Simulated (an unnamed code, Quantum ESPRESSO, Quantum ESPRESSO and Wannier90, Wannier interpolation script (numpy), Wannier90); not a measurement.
# Berry curvature and Hall response of free-standing triangular Fe monolayer, spacing 2.52 A

Wanted: a Wannier model of free-standing triangular Fe monolayer, spacing 2.52 A with spin–orbit coupling, checked against the run, and its Hall response.

Main program and level: Quantum ESPRESSO and Wannier90; PBEsol, plane waves, spinors with spin–orbit coupling; Wannier interpolation.

### Step 1. The structure

The cell holds 1 atom: 1 Fe. Its edges and angles: a = 2.520 Å, b = 2.520 Å, c = 14.000 Å, α = 90.0°, β = 90.0°, γ = 120.0°. model lattice. Vacuum lies along c.

Coordinates:

```cif
data_structure
_symmetry_space_group_name_H-M 'P 1'
_symmetry_Int_Tables_number 1
_cell_length_a 2.5200
_cell_length_b 2.5200
_cell_length_c 14.0000
_cell_angle_alpha 90.000
_cell_angle_beta 90.000
_cell_angle_gamma 120.000
_cell_volume 76.99
loop_
_atom_site_label
_atom_site_type_symbol
_atom_site_fract_x
_atom_site_fract_y
_atom_site_fract_z
_atom_site_occupancy
Fe1 Fe 0.00000 0.00000 0.50000 1
```

 

### Step 2. Self-consistent run

Anomalous and spin Hall currents need spin–orbit coupling here, so the states are spinors from the start. The run fixes the density and the energy scale for the windows of the Wannier step. With the coupling on, the direction of the moments lowers the symmetry and decides which components may be finite.

Starting order: parallel moments, majority spin along (0.00, 0.00, 1.00).

The input, scf.in:

```
&control
  calculation = 'scf', prefix = 'w', outdir = './tmp', pseudo_dir = './pseudo'
/
&system
  ibrav = 0, nat = 1, ntyp = 1
  ecutwfc = 77
  occupations = 'smearing', smearing = 'fd', degauss = 0.003675
  nbnd = 29
  noncolin = .true., lspinorb = .true.
  starting_magnetization(1) = 0.262, angle1(1) = 0.0000, angle2(1) = 0.0000
/
&electrons
  conv_thr = 1e-09, mixing_beta = 0.4, mixing_mode = 'plain', electron_maxstep = 100
/
CELL_PARAMETERS angstrom
 2.52000000 0.00000000 0.00000000
 -1.26000000 2.18238400 0.00000000
 0.00000000 0.00000000 14.00000000
ATOMIC_SPECIES
 Fe 1.0 Fe.upf
ATOMIC_POSITIONS crystal
 Fe 0.00000000 0.00000000 0.50000000
K_POINTS automatic
 9 9 1 0 0 0
```

Run with:

```bash
> OMP_NUM_THREADS=1 mpirun -n 2 pw.x -nk 2 -in scf.in > scf.out
```

Output:

```text
[excerpt: banner, timings and solver notes left out]
Program PWSCF v.7.5 starts
     bravais-lattice index     =            0
     lattice parameter (alat)  =       4.7621  a.u.
     unit-cell volume          =     519.5847 (a.u.)^3
     number of atoms/cell      =            1
     number of atomic types    =            1
     number of electrons       =        16.00
     number of Kohn-Sham states=           29
     kinetic-energy cutoff     =      77.0000  Ry
     charge density cutoff     =     308.0000  Ry
     scf convergence threshold =      1.0E-09
     mixing beta               =       0.4000
     number of iterations used =            8  plain     mixing
     Exchange-correlation= PBESOL
                           (   1   4  10   8   0   0   0)
     Noncollinear calculation with spin-orbit
     celldm(1)=   4.762110  celldm(2)=   0.000000  celldm(3)=   0.000000
     celldm(4)=   0.000000  celldm(5)=   0.000000  celldm(6)=   0.000000
     crystal axes: (cart. coord. in units of alat)
               a(1) = (   1.000000   0.000000   0.000000 )
               a(2) = (  -0.500000   0.866025   0.000000 )
               a(3) = (   0.000000   0.000000   5.555556 )
     reciprocal axes: (cart. coord. in units 2 pi/alat)
               b(1) = (  1.000000  0.577350 -0.000000 )
               b(2) = (  0.000000  1.154701  0.000000 )
               b(3) = (  0.000000 -0.000000  0.180000 )
     PseudoPot. # 1 for Fe read from file:
     ./pseudo/Fe.upf
     Pseudo is Norm-conserving + core correction, Zval = 16.0
     Generated using ONCVPSP code by D. R. Hamann
     atomic species   valence    mass     pseudopotential
     Fe               16.00     1.00000     Fe( 1.00)
     24 Sym. Ops., with inversion, found
   Cartesian axes
     site n.     atom                  positions (alat units)
         1        Fe     tau(   1) = (   0.0000000   0.0000000   2.7777778  )
     number of k points=    12  Fermi-Dirac smearing, width (Ry)=  0.0037
                       cart. coord. in units 2pi/alat
        k(    1) = (   0.0000000   0.0000000   0.0000000), wk =   0.0123457
        k(    2) = (   0.0000000   0.1283001   0.0000000), wk =   0.0740741
        k(    3) = (   0.0000000   0.2566001   0.0000000), wk =   0.0740741
        k(    4) = (   0.0000000   0.3849002   0.0000000), wk =   0.0740741
        k(    5) = (   0.0000000   0.5132002   0.0000000), wk =   0.0740741
        k(    6) = (   0.1111111   0.1924501   0.0000000), wk =   0.0740741
        k(    7) = (   0.1111111   0.3207502   0.0000000), wk =   0.1481481
        k(    8) = (   0.1111111   0.4490502   0.0000000), wk =   0.1481481
[... cut ...]
          k = 0.1111 0.5774 0.0000 (  5932 PWs)   bands (ev):
   -89.0948 -86.0914 -55.9540 -55.8361 -54.7748 -52.6764 -52.0880 -51.7993
    -5.0864  -4.3501  -3.1634  -3.0246  -2.8886  -2.0737  -1.9108   0.0301
     0.0402   0.3225   1.7034   2.9006   5.2319   6.6442   6.9700   7.6198
     9.1463   9.4888  10.8440  10.8967  11.3214
          k = 0.2222 0.3849 0.0000 (  5933 PWs)   bands (ev):
   -89.1013 -86.0985 -55.9262 -55.8398 -54.7537 -52.6430 -52.0930 -51.7790
    -4.2418  -4.0896  -3.9589  -3.0366  -2.9917  -2.3227  -1.9658  -1.6769
    -0.0998   0.0044   0.0704   2.0990   4.5571   5.2589   7.5813   7.6206
     8.9114   8.9496   8.9890   9.0930  10.6678
          k = 0.2222 0.5132 0.0000 (  5916 PWs)   bands (ev):
   -89.0929 -86.0893 -55.9553 -55.8348 -54.7883 -52.6746 -52.0867 -51.8179
    -4.4173  -4.1090  -3.3159  -3.2638  -2.9649  -2.2983  -1.6085  -1.1264
    -0.4666   0.3466   2.5558   3.9776   6.7067   7.1015   7.7589   7.8447
     9.7986  10.2920  10.4991  10.8272  10.9238
          k = 0.3333 0.5774 0.0000 (  5904 PWs)   bands (ev):
   -89.0899 -86.0861 -55.9631 -55.8331 -54.8029 -52.6815 -52.0845 -51.8358
    -3.7749  -3.7718  -3.7184  -3.6928  -3.1854  -1.6561  -1.6134  -1.1361
    -1.0866   0.4075   5.5284   5.5771   6.6580   6.6737   7.1281   8.2689
     9.1289  10.0442  11.0304  11.0417  11.3081
     the Fermi energy is    -1.0842 ev
!    total energy              =    -250.26547584 Ry
     estimated scf accuracy    <          2.3E-10 Ry
     smearing contrib. (-TS)   =      -0.00101734 Ry
     internal energy E=F+TS    =    -250.26445849 Ry
     The total energy is F=E-TS. E is the sum of the following terms:
     one-electron contribution =    -696.44992896 Ry
     hartree contribution      =     346.65840386 Ry
     xc contribution           =     -35.10114343 Ry
     ewald contribution        =     134.62821003 Ry
     total magnetization       =     0.00    -0.00     2.92 Bohr mag/cell
     absolute magnetization    =     2.98 Bohr mag/cell
     convergence has been achieved in  11 iterations
     XML data file, charge density, pseudopotentials, collected wavefunctions
     Called by init_run:
     Called by electrons:
     Called by c_bands:
     Called by *egterg:
     Called by h_psi:
                                        0.00s GPU  (     262 calls)
     General routines
     Parallel routines
=------------------------------------------------------------------------------=
   JOB DONE.
=------------------------------------------------------------------------------=
=------------------------------------------------------------------------------=
   JOB DONE.
=------------------------------------------------------------------------------=
```

The job ended after 30 s (2 MPI ranks of Arm Neoverse V2, shared host; 60 s of CPU time).

Numbers from this step:

| Item | Value |
| --- | --- |
| Fermi energy | -1.084 eV |
| magnetization | 0, 0, 2.92 μB |
| absolute magnetization | 2.98 μB |

Spin moment in the sphere by atom:

```csv
atom,x (μB),y (μB),z (μB),size
Fe1,0.00,0.00,2.85,2.85
```

The run ends ferromagnetic, in the typed pattern.

### Step 3. States along a path

A path that lies mostly off the mesh serves as the test of the interpolation.

The input, bands.in:

```
&control
  calculation = 'bands', prefix = 'w', outdir = './tmp', pseudo_dir = './pseudo', verbosity = 'low'
/
&system
  ibrav = 0, nat = 1, ntyp = 1
  ecutwfc = 77
  occupations = 'smearing', smearing = 'fd', degauss = 0.003675
  nbnd = 29
  noncolin = .true., lspinorb = .true.
  starting_magnetization(1) = 0.262, angle1(1) = 0.0000, angle2(1) = 0.0000
/
&electrons
  conv_thr = 1e-09, mixing_beta = 0.4, mixing_mode = 'plain', electron_maxstep = 100, diago_full_acc = .true.
/
CELL_PARAMETERS angstrom
 2.52000000 0.00000000 0.00000000
 -1.26000000 2.18238400 0.00000000
 0.00000000 0.00000000 14.00000000
ATOMIC_SPECIES
 Fe 1.0 Fe.upf
ATOMIC_POSITIONS crystal
 Fe 0.00000000 0.00000000 0.50000000
K_POINTS crystal_b
4
 0.00000000 0.00000000 0.00000000 10
 0.50000000 -0.00000000 0.00000000 10
 0.33333333 0.33333333 0.00000000 10
 0.00000000 0.00000000 0.00000000 10
```

Run with:

```bash
> OMP_NUM_THREADS=1 mpirun -n 2 pw.x -nk 2 -in bands.in > bands.out
```

Output:

```text
[excerpt: banner, timings and solver notes left out]
[banner, memory and clock lines left out]
     bravais-lattice index     =            0
     lattice parameter (alat)  =       4.7621  a.u.
     unit-cell volume          =     519.5847 (a.u.)^3
     number of atoms/cell      =            1
     number of atomic types    =            1
     number of electrons       =        16.00
     number of Kohn-Sham states=           29
     kinetic-energy cutoff     =      77.0000  Ry
     charge density cutoff     =     308.0000  Ry
     Exchange-correlation= PBESOL
[...]
-0.8220  -0.8205  -0.7927  -0.6414   0.6847   0.8279   3.1795   3.2479
     4.1965   4.2224   4.6837   4.8614   7.5851
          k = 0.0000 0.0000 0.0000 (  5977 PWs)   bands (ev):
   -89.1458 -86.1471 -55.8666 -55.7615 -54.5750 -52.4575 -52.1261 -51.5831
    -7.1073  -6.4373  -4.1391  -3.4603  -3.3391  -2.4117  -2.3418  -1.3526
    -1.0656  -0.7831  -0.7560  -0.6718   0.6734   0.7393   3.0784   3.1481
     4.0762   4.1098   4.5847   4.7664   7.4711
     XML data file, pseudopotentials, collected wavefunctions
                                        0.00s GPU  (     867 calls)
                                        0.00s GPU  (     867 calls)
```

Run time: 54 s. Hardware: 2 MPI ranks.

### Step 4. States on the Wannier mesh

This interface needs every point of a uniform mesh, without symmetry, and many empty states for the outer window.

The input, nscf.in:

```
&control
  calculation = 'nscf', prefix = 'w', outdir = './tmp', pseudo_dir = './pseudo', verbosity = 'low'
/
&system
  ibrav = 0, nat = 1, ntyp = 1
  ecutwfc = 77
  occupations = 'smearing', smearing = 'fd', degauss = 0.003675
  nbnd = 89
  noncolin = .true., lspinorb = .true.
  starting_magnetization(1) = 0.262, angle1(1) = 0.0000, angle2(1) = 0.0000
  nosym = .true., noinv = .true.
/
&electrons
  conv_thr = 1e-09, mixing_beta = 0.4, mixing_mode = 'plain', electron_maxstep = 100, diago_full_acc = .true.
/
CELL_PARAMETERS angstrom
 2.52000000 0.00000000 0.00000000
 -1.26000000 2.18238400 0.00000000
 0.00000000 0.00000000 14.00000000
ATOMIC_SPECIES
 Fe 1.0 Fe.upf
ATOMIC_POSITIONS crystal
 Fe 0.00000000 0.00000000 0.50000000
K_POINTS crystal
36
 0.0000000000 0.0000000000 0.0000000000 0.02777778
 0.0000000000 0.1666666667 0.0000000000 0.02777778
 0.0000000000 0.3333333333 0.0000000000 0.02777778
 ... (the rest of the uniform mesh)
```

Run with:

```bash
> OMP_NUM_THREADS=1 mpirun -n 2 pw.x -nk 2 -in nscf.in > nscf.out
```

Output:

```text
[excerpt: banner, timings and solver notes left out]
[banner, memory and clock lines left out]
     bravais-lattice index     =            0
     lattice parameter (alat)  =       4.7621  a.u.
     unit-cell volume          =     519.5847 (a.u.)^3
     number of atoms/cell      =            1
     number of atomic types    =            1
     number of electrons       =        16.00
     number of Kohn-Sham states=           89
     kinetic-energy cutoff     =      77.0000  Ry
     charge density cutoff     =     308.0000  Ry
[...]
22.6929  22.7185  23.1277  23.2717  25.8150  25.8291  25.8557  25.8830
    26.1435  26.1998  26.3119  26.3999  27.8797  28.4381  29.9792  30.0463
    30.1739  30.3731  30.4227  30.6329  30.7448  30.7865  31.1871  31.2035
    31.4241  31.5690  32.3922  32.7968  33.3319  33.4222  33.5577  33.8299
    36.8206
     the Fermi energy is    -1.0825 ev
     (compare with:    -1.0842 eV, computed in scf)
     XML data file, pseudopotentials, collected wavefunctions
                                        0.00s GPU  (    1071 calls)
                                        0.00s GPU  (    1071 calls)
```

Wall time 4.6 min (2 MPI ranks).

### Step 5. Overlaps, projections and spin matrices

Overlaps between neighbouring points give spreads and the position operator; the spin matrices serve the spin current.

The input, pw2wan.in:

```
&inputpp
  outdir = './tmp', prefix = 'w', seedname = 'w'
  write_mmn = .true., write_amn = .true., write_spn = .true., spn_formatted = .true.
/
```

Run with:

```bash
> OMP_NUM_THREADS=1 mpirun -n 2 pw2wannier90.x -in pw2wan.in > pw2wannier90.out
```

Output:

```text
[excerpt: banner, timings and solver notes left out]
[banner, memory and clock lines left out]
     Reading nscf_save data
     ./tmp/w.save/
     IMPORTANT: XC functional enforced from input :
     Exchange-correlation= PBESOL
                           (   1   4  10   8   0   0   0)
     Any further DFT definition will be discarded
     Please, verify this is what you really want
     Reading collected, re-writing distributed wavefunctions
      Spin CASE ( non-collinear )
  Wannier mode is: standalone
  -----------------
  *** Reading nnkp
  -----------------
[...]
0.000000    0.000000    2.777778  1  1  1    1.000000
[... cut ...]
  *** Compute  A projections
  Number of local k points =       36
  AMN calculated
  ---------------
  *** Compute  M
  ---------------
  Number of local k points =       36
  MMN calculated
  ------------------
  *** Compute  Spin
  ------------------
  Number of local k points =       36
  SPIN calculated
  *** Orbital terms are not computed
  *** SHC terms are not computed
  ----------------
  *** Write bands
  ----------------
  *** Plot info is not printed
  *** Parity info is not printed
  ------------
  *** Stop pp
  ------------
     Internal routines:
     Internal routines:
```

Elapsed: 45 s, on 2 MPI ranks.

### Step 6. A changed input

This run tests a mistake that is easy to make.

The input, w.win:

```
num_wann = 16
num_bands = 81
exclude_bands = 1-8
dis_win_max = 32.04
dis_froz_max = 1.92
dis_num_iter = 100
dis_conv_tol = 1e-7
dis_mix_ratio = 0.8
num_iter = 0
conv_tol = 1e-6
conv_window = 4
num_print_cycles = 50
guiding_centres = true
spinors = true
spn_formatted = true
write_u_matrices = true
begin projections
f=0.000000,0.000000,0.500000:s;p;d
end projections
begin unit_cell_cart
ang
 2.52000000 0.00000000 0.00000000
 -1.26000000 2.18238400 0.00000000
 0.00000000 0.00000000 14.00000000
end unit_cell_cart
begin atoms_frac
Fe 0.00000000 0.00000000 0.50000000
end atoms_frac
mp_grid = 6 6 1
begin kpoints
 0.0000000000 0.0000000000 0.0000000000
 0.0000000000 0.1666666667 0.0000000000
 0.0000000000 0.3333333333 0.0000000000
 ... (the rest of the uniform mesh)
end kpoints
```

Run with:

```bash
> OMP_NUM_THREADS=1 wannier90.x w > wannier90_bad.out
```

Output:

```text
[excerpt: banners, tables of k-points and intermediate centres left out]
                                    SYSTEM
                                    ------
                              Lattice Vectors (Ang)
                    a_1     2.520000   0.000000   0.000000
                    a_2    -1.260000   2.182384   0.000000
                    a_3     0.000000   0.000000  14.000000
                   Unit Cell Volume:      76.99451  (Ang^3)
                        Reciprocal-Space Vectors (Ang^-1)
                    b_1     2.493328   1.439523  -0.000000
                    b_2     0.000000   2.879047   0.000000
                    b_3     0.000000  -0.000000   0.448799
 *----------------------------------------------------------------------------*
 |   Site       Fractional Coordinate          Cartesian Coordinate (Ang)     |
 +----------------------------------------------------------------------------+
 | fe   1   0.00000   0.00000   0.50000   |    0.00000   0.00000   7.00000    |
 *----------------------------------------------------------------------------*
                                ------------
                                K-POINT GRID
                                ------------
[... cut ...]
 *------------------------------- DISENTANGLE --------------------------------*
 |  Using band disentanglement                :                 T             |
 |  Total number of iterations                :               100             |
 |  Mixing ratio                              :             0.800             |
 |  Convergence tolerence                     :         1.000E-07             |
 |  Convergence window                        :                 3             |
 *----------------------------------------------------------------------------*
 *---------------------------------- K-MESH ----------------------------------*
 +----------------------------------------------------------------------------+
 |                    Distance to Nearest-Neighbour Shells                    |
 |                    ------------------------------------                    |
 |          Shell             Distance (Ang^-1)          Multiplicity         |
 |          -----             -----------------          ------------         |
 +----------------------------------------------------------------------------+
 | The b-vectors are chosen automatically                                     |
 | The following shells are used:                       1,  2                 |
 +----------------------------------------------------------------------------+
 |                        Shell   # Nearest-Neighbours                        |
 |                        -----   --------------------                        |
 |                          1               2                                 |
 |                          2               6                                 |
 +----------------------------------------------------------------------------+
 | Completeness relation is fully satisfied [Eq. (B1), PRB 56, 12847 (1997)]  |
 +----------------------------------------------------------------------------+
 |                  b_k Vectors (Ang^-1) and Weights (Ang^2)                  |
 |                  ----------------------------------------                  |
 |            No.         b_k(x)      b_k(y)      b_k(z)        w_b           |
 |            ---        --------------------------------     --------        |
 +----------------------------------------------------------------------------+
 |                           b_k Directions (Ang^-1)                          |
 |                           -----------------------                          |
 |            No.           x           y           z                         |
 |            ---        --------------------------------                     |
 +----------------------------------------------------------------------------+
 Starting a new Wannier90 calculation ...
 Reading overlaps from w.mmn
 Reading projections from w.amn
 Exiting.......
 w.amn has too many projections to be used without selecting a subset
 (rank: 0)
```

The program refused the input before any cycle.

The program's message: “w.amn has too many projections to be used without selecting a subset”

The fault put into the input: num_wann against the projections.

The number of functions must equal the number of projections that were written, unless a subset of them is selected.

[end of part 1 of 3]

[Logs and program files are shortened in this print: banners, set-up blocks, solver, clock and traceback lines can be left out without a mark of their own.]

[Logs are printed without paths, hosts, clocks, repeated set-up lines and the standing remarks that a program may print on its own settings, such as how far it seeks lower states.]

[Hosts, paths, dates, database ids (printed as entryN), source tags and the programs' standing remarks are cut or masked in the printed files.]

[Where a cell is said to come from a database of computed structures, the database is the Materials Project.]

[Lattice constants of own cells that a recipe calls measured were typed without a cited source.]
